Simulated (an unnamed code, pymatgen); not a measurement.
# Powder pattern of CrInCl3F2

Space group Immm (no. 71), a = 4.6220 Å, b = 7.7737 Å, c = 8.1473 Å.

```
site  atom    x       y       z
  2a    In    0       0       0
  2c    Cr    0       0     1/2
  2d    Cl  1/2       0     1/2
  4h    Cl    0  0.6963     1/2
  4i     F    0       0  0.7333
```

A made-up structure: cell and coordinates come from a PBEsol relaxation of a made-up starting structure.

Give the powder pattern for Cu Kα1 X-rays, λ = 1.54056 Å, 2θ from 0° to 45° (lines of intensity 1 or more; no thermal factor).

| 2θ (°) | d (Å) | I | hkl |
| --- | --- | --- | --- |
| 15.743 | 5.6243 | 12.9 | 011 |
| 21.799 | 4.0737 | 100.0 | 002 |
| 22.093 | 4.0202 | 1.1 | 101 |
| 22.359 | 3.9728 | 70.7 | 110 |
| 22.861 | 3.8869 | 54.7 | 020 |
| 31.427 | 2.8442 | 13.4 | 112 |
| 31.794 | 2.8121 | 15.8 | 022 |
| 32.002 | 2.7944 | 57.1 | 121 |
| 34.968 | 2.5638 | 3.9 | 013 |
| 36.352 | 2.4694 | 1.1 | 031 |
| 38.413 | 2.3415 | 1.2 | 103 |
| 38.939 | 2.3110 | 35.9 | 200 |
| 39.850 | 2.2603 | 37.0 | 130 |
| 42.243 | 2.1376 | 2.7 | 211 |
| 44.442 | 2.0368 | 23.2 | 004 |

The strongest lines are 002 at 21.80°, 110 at 22.36° and 121 at 32.00°. Calculated with pymatgen: kinematic powder X-ray diffraction, neutral independent atoms without anomalous dispersion, Lorentz-polarisation factor of an unpolarised beam without monochromator.

Intensity goes as |F|² × multiplicity × Lorentz-polarisation factor, with F = Σ f exp(−B s²) × Σ exp 2πi(hx + ky + lz) over the elements, s = sin θ/λ (f in electrons):

| hkl | s (Å⁻¹) | In: f·T × phase sum | Cr: f·T × phase sum | Cl: f·T × phase sum | F: f·T × phase sum | abs F | m | LP | I |
| --- | --- | --- | --- | --- | --- | --- | --- | --- | --- |
| 002 | 0.123 | 44.22 × (2.00) | 21.00 × (2.00) | 14.50 × (6.00) | 7.98 × (-3.91) | 186.3 | 2 | 53.0 | 100.0 |
| 211 | 0.234 | 37.67 × (2.00) | 17.07 × (-2.00) | 11.04 × (-0.68) | 6.11 × (-0.42) | 31.2 | 8 | 12.8 | 2.7 |
| 112 | 0.176 | 41.09 × (2.00) | 19.12 × (2.00) | 12.75 × (-3.32) | 7.11 × (-3.91) | 50.2 | 8 | 24.5 | 13.4 |

For 002, |F| is 75 % of what all atoms in phase would give; for 211 it is 16 %.

Predict the lines for neutrons of λ = 1.1545 Å (absorption by In left out), 2° to 40° (lines of intensity 1 or more), with isotropic B of 0.78 Å² (In), 1.01 Å² (Cr), 0.92 Å² (Cl) and 1.11 Å² (F).

```
2θ (°)   d (Å)      I  hkl
11.782  5.6243    5.8  011
16.293  4.0736   61.6  002
16.511  4.0202   19.8  101
16.709  3.9728    1.7  110
17.082  3.8869   16.0  020
23.420  2.8442   67.4  112
23.691  2.8121    6.7  022
23.844  2.7944  100.0  121
27.038  2.4694   47.9  031
28.545  2.3415    1.9  103
28.929  2.3110   67.3  200
29.593  2.2603   37.0  130
31.334  2.1376    1.6  211
32.927  2.0368   49.4  004
33.378  2.0101   28.7  202
33.454  2.0057   71.1  123
33.788  1.9864    7.8  220
33.964  1.9764    1.0  132
34.558  1.9434   21.9  040
35.866  1.8748   18.2  033
37.321  1.8041    5.5  024
37.726  1.7855    5.0  222
38.428  1.7540    3.7  042
38.527  1.7497    1.4  141
```

The strongest lines are 121 at 23.84°, 123 at 33.45° and 112 at 23.42°. These are simulated lines (pymatgen; kinematic powder neutron diffraction, constant wavelength, bound coherent scattering lengths of natural elements, Lorentz factor 1/(sin² θ cos θ), nuclear scattering alone).

Scattering powers: In Z = 49, b = 4.065 fm, Cr Z = 24, b = 3.635 fm, Cl Z = 17, b = 9.577 fm and F Z = 9, b = 5.654 fm.

Among the lines of one family that both lists hold, without thermal factors and against the in-phase sum, |F| of 031 gains most on going from X-rays to neutrons (I = 1.1 with X-rays, 47.9 with neutrons) and that of 110 loses most (70.7 and 1.7); the two scales and wavelengths differ, so compare d, not 2θ.

Natural In absorbs thermal neutrons strongly, which the calculation leaves out; a real measurement needs a thin or isotope-enriched sample.

Wall times of the underlying runs (CrInCl3F2), all on 4 threads of Arm Neoverse V1, shared host:

| program | run | level | atoms | k-mesh | cutoff | wall time |
| --- | --- | --- | --- | --- | --- | --- |
| pymatgen | X-ray powder pattern | – | – | – | – | 1.8 s |
| pymatgen | neutron powder pattern | – | – | – | – | 1.6 s |
| unnamed code | cell relaxation | PBEsol, spin-polarised | 7 | 7×7×7 | 420 eV | 1.8 min |

[Logs are printed without paths, hosts, clocks, repeated set-up lines and the standing remarks that a program may print on its own settings, such as how far it seeks lower states.]

[A formula made up here can match a known compound.]
